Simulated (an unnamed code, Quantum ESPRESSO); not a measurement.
# The work function of W(110), 5 layers, one monolayer of Mg on longbridge sites, level by level, part 4 of 6

Wanted: work functions and the surface dipole of W(110), 5 layers, one monolayer of Mg on longbridge sites at several levels, with their cost.

Quantum ESPRESSO 7.5; plane-wave DFT, PBE, GBRV ultrasoft pseudopotentials; geometry and cross-check by the unnamed code with PAW datasets.

So far. Step 7 (Projections on atomic orbitals): The atomic orbitals miss 0.4 % of the occupied states; for empty states the projections can miss much more. Step 8 (SCF with pw.x: open boundaries by the effective …): More iterations help only where the error still falls; otherwise the mixing, the start or the set-up has to change.

## Step 9: SCF with pw.x: vdW-DF-cx, GBRV ultrasoft

The geometry stays; functional or pseudopotentials change.

Level of this step: plane-wave DFT, vdW-DF-cx, GBRV ultrasoft pseudopotentials made under PBE (Quantum ESPRESSO 7.5). input_dft overrides the functional of the files.

The input, gbrv-vdw-df-cx.in:

```
&control
  prefix = 'gbrv-vdw-df-cx'
  outdir = './out'
  pseudo_dir = './pseudo'
  calculation = 'scf'
  tprnfor = .true.
/
&system
  ibrav = 0
  nat = 6
  ntyp = 2
  ecutwfc = 40
  ecutrho = 200
  input_dft = 'vdw-df-cx'
  occupations = 'smearing'
  smearing = 'mv'
  degauss = 0.02
  assume_isolated = 'esm'
  esm_bc = 'bc1'
/
&electrons
  conv_thr = 1e-07
  mixing_beta = 0.4
  electron_maxstep = 120
  mixing_mode = 'local-TF'
/
ATOMIC_SPECIES
  W   183.8400  w_pbe_v1.2.uspp.F.UPF
  Mg  24.3050  mg_pbe_v1.4.uspp.F.UPF
CELL_PARAMETERS angstrom
  2.23445742850000 -1.58000000000000 0.00000000000000
  2.23445742850000 1.58000000000000 0.00000000000000
  0.00000000000000 0.00000000000000 27.93782971420000
ATOMIC_POSITIONS crystal
  W   0.000000000000 0.000000000000 -0.204031882998
  W   0.500000000000 0.500000000000 -0.124052247798
  W   0.000000000000 0.000000000000 -0.044072612598
  W   0.500000000000 0.500000000000 0.037138648825
  W   -0.000000000000 -0.000000000000 0.117347555478
  Mg  0.500000000000 0.500000000000 0.204031882998
K_POINTS automatic
  10 10 1 0 0 0
```

On the command line:

```console
$ OMP_NUM_THREADS=1 mpirun -n 4 pw.x -nk 4 -in gbrv-vdw-df-cx.in > gbrv-vdw-df-cx.out
```

The program printed:

```text
[banner, memory and clock lines left out]
Program PWSCF v.7.5 starts

          URL

     IMPORTANT: XC functional enforced from input :
     Exchange-correlation= VDW-DF-CX
                           (   1   4  27   0   1   0   0)
     Any further DFT definition will be discarded
     Please, verify this is what you really want

     Message from routine setup:
     using ibrav=0 with symmetry is DISCOURAGED, use correct ibrav instead

     G-vector sticks info

     bravais-lattice index     =            0
     lattice parameter (alat)  =       5.1715  a.u.
     unit-cell volume          =    1331.2157 (a.u.)^3
     number of atoms/cell      =            6
     number of atomic types    =            2
     number of electrons       =        80.00
     number of Kohn-Sham states=           48
     kinetic-energy cutoff     =      40.0000  Ry
     charge density cutoff     =     200.0000  Ry
     scf convergence threshold =      1.0E-07
     mixing beta               =       0.4000
     number of iterations used =            8  local-TF  mixing
     Exchange-correlation= VDW-DF-CX
                           (   1   4  27   0   1   0   0)

     Effective Screening Medium Method
     Boundary Conditions: Vacuum-Slab-Vacuum
     total charge in unit cell        =   0.0000
     grid points for fit at edges     =        4

     celldm(1)=   5.171501  celldm(2)=   0.000000  celldm(3)=   0.000000
     celldm(4)=   0.000000  celldm(5)=   0.000000  celldm(6)=   0.000000

     crystal axes: (cart. coord. in units of alat)
               a(1) = (   0.816497  -0.577350   0.000000 )
               a(2) = (   0.816497   0.577350   0.000000 )
               a(3) = (   0.000000   0.000000  10.208806 )

     reciprocal axes: (cart. coord. in units 2 pi/alat)
               b(1) = (  0.612372 -0.866025  0.000000 )
               b(2) = (  0.612372  0.866025 -0.000000 )
               b(3) = ( -0.000000  0.000000  0.097955 )

     PseudoPot. # 1 for W  read from file:
     ./pseudo/w_pbe_v1.2.uspp.F.UPF
     Pseudo is Ultrasoft + core correction, Zval = 14.0
     Generated by new atomic code, or converted to UPF format
     Using radial grid of  923 points,  8 beta functions with:
                l(1) =   0
                l(2) =   0
                l(3) =   0
                l(4) =   1
                l(5) =   1
                l(6) =   2
                l(7) =   2
                l(8) =   3
     Q(r) pseudized with  6 coefficients,  rinner =    1.350   1.350   1.350
                                                       1.350   1.350   1.350
                                                       1.350

     PseudoPot. # 2 for Mg read from file:
     ./pseudo/mg_pbe_v1.4.uspp.F.UPF
     Pseudo is Ultrasoft, Zval = 10.0
     Generated by new atomic code, or converted to UPF format
     Using radial grid of  821 points,  7 beta functions with:
[...]
negative rho (up, down):  1.899E+00 0.000E+00

     total energy              =    -979.65838894 Ry
     estimated scf accuracy    <      47.77179727 Ry

     iteration #114     ecut=    40.00 Ry     beta= 0.40
     Davidson diagonalization with overlap
     ethr =  4.09E-03,  avg # of iterations =  2.2

     negative rho (up, down):  1.214E+00 0.000E+00

     total energy              =    -949.18231929 Ry
     estimated scf accuracy    <      60.92276596 Ry

     iteration #115     ecut=    40.00 Ry     beta= 0.40
     Davidson diagonalization with overlap
     ethr =  4.09E-03,  avg # of iterations =  1.0

     negative rho (up, down):  4.375E-01 0.000E+00

     total energy              =    -924.72280291 Ry
     estimated scf accuracy    <      49.29146934 Ry

     iteration #116     ecut=    40.00 Ry     beta= 0.40
     Davidson diagonalization with overlap
     ethr =  4.09E-03,  avg # of iterations =  2.2

     negative rho (up, down):  3.721E-01 0.000E+00

     total energy              =    -928.51599893 Ry
     estimated scf accuracy    <      49.14954952 Ry

     iteration #117     ecut=    40.00 Ry     beta= 0.40
     Davidson diagonalization with overlap
     ethr =  4.09E-03,  avg # of iterations =  1.0

     negative rho (up, down):  3.804E-01 0.000E+00

     total energy              =    -929.37673848 Ry
     estimated scf accuracy    <      68.65934156 Ry

     iteration #118     ecut=    40.00 Ry     beta= 0.40
     Davidson diagonalization with overlap
     ethr =  4.09E-03,  avg # of iterations =  1.0

     negative rho (up, down):  7.501E-01 0.000E+00

     total energy              =    -920.98491168 Ry
     estimated scf accuracy    <      50.06563922 Ry

     iteration #119     ecut=    40.00 Ry     beta= 0.40
     Davidson diagonalization with overlap
     c_bands:  2 eigenvalues not converged
     c_bands:  3 eigenvalues not converged
     c_bands:  3 eigenvalues not converged
     c_bands:  3 eigenvalues not converged
     c_bands:  2 eigenvalues not converged
     c_bands:  1 eigenvalues not converged
     c_bands:  2 eigenvalues not converged
     ethr =  4.09E-03,  avg # of iterations = 62.7

     negative rho (up, down):  5.067E-01 0.000E+00

     total energy              =    -184.20184566 Ry
     estimated scf accuracy    <    3540.40594573 Ry

     iteration #120     ecut=    40.00 Ry     beta= 0.40
     Davidson diagonalization with overlap
     c_bands:  4 eigenvalues not converged
     c_bands:  1 eigenvalues not converged
     c_bands:  4 eigenvalues not converged
     c_bands:  5 eigenvalues not converged
     c_bands:  1 eigenvalues not converged
     ethr =  4.09E-03,  avg # of iterations = 27.2

     negative rho (up, down):  6.352E-01 0.000E+00

     total energy              =    -956.11704935 Ry
     estimated scf accuracy    <     187.29510172 Ry

     End of self-consistent calculation

     convergence NOT achieved after 120 iterations: stopping

     XML data file, charge density

Note: The following floating-point exceptions are signalling: IEEE_DIVIDE_BY_ZERO IEEE_UNDERFLOW_FLAG IEEE_DENORMAL
Note: The following floating-point exceptions are signalling: IEEE_DIVIDE_BY_ZERO IEEE_UNDERFLOW_FLAG IEEE_DENORMAL
Note: The following floating-point exceptions are signalling: IEEE_DIVIDE_BY_ZERO IEEE_UNDERFLOW_FLAG IEEE_DENORMAL
Note: The following floating-point exceptions are signalling: IEEE_DIVIDE_BY_ZERO IEEE_UNDERFLOW_FLAG IEEE_DENORMAL
```

The run ended without convergence. The estimated SCF accuracy went from 1.3e+03 Ry in the first cycle kept to 3.27 Ry at best and 187 Ry in the last.

More iterations help only where the error still falls; otherwise the mixing, the start or the set-up has to change.

## Step 10: Self-consistent run: revPBE, GBRV ultrasoft

Level of this step: plane-wave DFT, revPBE, GBRV ultrasoft pseudopotentials made under PBE (Quantum ESPRESSO 7.5). input_dft overrides the functional of the files.

gbrv-revpbe.in is the input of step 9 with these lines changed:

```diff
@@ -1,3 +1,3 @@
 &control
-  prefix = 'gbrv-vdw-df-cx'
+  prefix = 'gbrv-revpbe'
   outdir = './out'
@@ -13,3 +13,3 @@
   ecutrho = 200
-  input_dft = 'vdw-df-cx'
+  input_dft = 'revpbe'
   occupations = 'smearing'
```

On the command line:

```console
$ OMP_NUM_THREADS=1 mpirun -n 4 pw.x -nk 4 -in gbrv-revpbe.in > gbrv-revpbe.out
```

The program printed:

```text
[banner, memory and clock lines left out]
Program PWSCF v.7.5 starts

          URL

     IMPORTANT: XC functional enforced from input :
     Exchange-correlation= REVPBE
                           (   1   4   4   4   0   0   0)
     Any further DFT definition will be discarded
     Please, verify this is what you really want

     Message from routine setup:
     using ibrav=0 with symmetry is DISCOURAGED, use correct ibrav instead

     G-vector sticks info

     bravais-lattice index     =            0
     lattice parameter (alat)  =       5.1715  a.u.
     unit-cell volume          =    1331.2157 (a.u.)^3
     number of atoms/cell      =            6
     number of atomic types    =            2
     number of electrons       =        80.00
     number of Kohn-Sham states=           48
     kinetic-energy cutoff     =      40.0000  Ry
     charge density cutoff     =     200.0000  Ry
     scf convergence threshold =      1.0E-07
     mixing beta               =       0.4000
     number of iterations used =            8  local-TF  mixing
     Exchange-correlation= REVPBE
                           (   1   4   4   4   0   0   0)

     Effective Screening Medium Method
     Boundary Conditions: Vacuum-Slab-Vacuum
     total charge in unit cell        =   0.0000
     grid points for fit at edges     =        4

     celldm(1)=   5.171501  celldm(2)=   0.000000  celldm(3)=   0.000000
     celldm(4)=   0.000000  celldm(5)=   0.000000  celldm(6)=   0.000000

     crystal axes: (cart. coord. in units of alat)
               a(1) = (   0.816497  -0.577350   0.000000 )
               a(2) = (   0.816497   0.577350   0.000000 )
               a(3) = (   0.000000   0.000000  10.208806 )

     reciprocal axes: (cart. coord. in units 2 pi/alat)
               b(1) = (  0.612372 -0.866025  0.000000 )
               b(2) = (  0.612372  0.866025 -0.000000 )
               b(3) = ( -0.000000  0.000000  0.097955 )

     PseudoPot. # 1 for W  read from file:
     ./pseudo/w_pbe_v1.2.uspp.F.UPF
     Pseudo is Ultrasoft + core correction, Zval = 14.0
     Generated by new atomic code, or converted to UPF format
     Using radial grid of  923 points,  8 beta functions with:
                l(1) =   0
                l(2) =   0
                l(3) =   0
                l(4) =   1
                l(5) =   1
                l(6) =   2
                l(7) =   2
                l(8) =   3
     Q(r) pseudized with  6 coefficients,  rinner =    1.350   1.350   1.350
                                                       1.350   1.350   1.350
                                                       1.350

     PseudoPot. # 2 for Mg read from file:
     ./pseudo/mg_pbe_v1.4.uspp.F.UPF
     Pseudo is Ultrasoft, Zval = 10.0
     Generated by new atomic code, or converted to UPF format
     Using radial grid of  821 points,  7 beta functions with:
[...]
negative rho (up, down):  3.795E-01 0.000E+00

     total energy              =    -921.12274674 Ry
     estimated scf accuracy    <       0.76790699 Ry

     iteration #114     ecut=    40.00 Ry     beta= 0.40
     Davidson diagonalization with overlap
     ethr =  3.08E-04,  avg # of iterations =  1.4

     negative rho (up, down):  3.709E-01 0.000E+00

     total energy              =    -921.11699214 Ry
     estimated scf accuracy    <       0.15601542 Ry

     iteration #115     ecut=    40.00 Ry     beta= 0.40
     Davidson diagonalization with overlap
     ethr =  1.95E-04,  avg # of iterations =  1.4

     negative rho (up, down):  3.706E-01 0.000E+00

     total energy              =    -921.11119427 Ry
     estimated scf accuracy    <       0.19156556 Ry

     iteration #116     ecut=    40.00 Ry     beta= 0.40
     Davidson diagonalization with overlap
     ethr =  1.95E-04,  avg # of iterations =  1.0

     negative rho (up, down):  3.622E-01 0.000E+00

     total energy              =    -921.09472639 Ry
     estimated scf accuracy    <       0.08286081 Ry

     iteration #117     ecut=    40.00 Ry     beta= 0.40
     Davidson diagonalization with overlap
     ethr =  1.04E-04,  avg # of iterations =  2.0

     negative rho (up, down):  3.600E-01 0.000E+00

     total energy              =    -921.07772344 Ry
     estimated scf accuracy    <       0.32305845 Ry

     iteration #118     ecut=    40.00 Ry     beta= 0.40
     Davidson diagonalization with overlap
     c_bands:  1 eigenvalues not converged
     c_bands:  2 eigenvalues not converged
     c_bands:  1 eigenvalues not converged
     ethr =  1.04E-04,  avg # of iterations =  3.7

     negative rho (up, down):  3.533E-01 0.000E+00

     total energy              =    -921.07817175 Ry
     estimated scf accuracy    <       0.01165165 Ry

     iteration #119     ecut=    40.00 Ry     beta= 0.40
     Davidson diagonalization with overlap
     c_bands:  2 eigenvalues not converged
     c_bands:  1 eigenvalues not converged
     c_bands:  2 eigenvalues not converged
     c_bands:  2 eigenvalues not converged
     c_bands:  5 eigenvalues not converged
     c_bands:  2 eigenvalues not converged
     ethr =  1.46E-05,  avg # of iterations = 19.5

     negative rho (up, down):  3.567E-01 0.000E+00

     total energy              =    -921.07916785 Ry
     estimated scf accuracy    <       0.01594276 Ry

     iteration #120     ecut=    40.00 Ry     beta= 0.40
     Davidson diagonalization with overlap
     c_bands:  2 eigenvalues not converged
     c_bands:  1 eigenvalues not converged
     ethr =  1.46E-05,  avg # of iterations =  7.4

     negative rho (up, down):  3.561E-01 0.000E+00

     total energy              =    -921.08330395 Ry
     estimated scf accuracy    <       0.00229801 Ry

     End of self-consistent calculation

     convergence NOT achieved after 120 iterations: stopping

     XML data file, charge density

Note: The following floating-point exceptions are signalling: IEEE_DIVIDE_BY_ZERO IEEE_UNDERFLOW_FLAG IEEE_DENORMAL
Note: The following floating-point exceptions are signalling: IEEE_DIVIDE_BY_ZERO IEEE_UNDERFLOW_FLAG IEEE_DENORMAL
Note: The following floating-point exceptions are signalling: IEEE_DIVIDE_BY_ZERO IEEE_UNDERFLOW_FLAG IEEE_DENORMAL
Note: The following floating-point exceptions are signalling: IEEE_DIVIDE_BY_ZERO IEEE_UNDERFLOW_FLAG IEEE_DENORMAL
```

The run ended without convergence. The estimated SCF accuracy went from 1.36e+03 Ry in the first cycle kept to 0.0023 Ry at best and 0.0023 Ry in the last.

More iterations help only where the error still falls; otherwise the mixing, the start or the set-up has to change.

[end of part 4 of 6]

[Logs are printed without paths, hosts, clocks, repeated set-up lines and the standing remarks that a program may print on its own settings, such as how far it seeks lower states.]

[Hosts, paths, dates, database ids (printed as entryN), source tags and the programs' standing remarks are cut or masked in the printed files.]

[Maps of the electrostatic potential energy from the unnamed code leave out the sawtooth potential of an applied field or a dipole correction, so their vacuum need not be flat; planar profiles and work functions include it.]
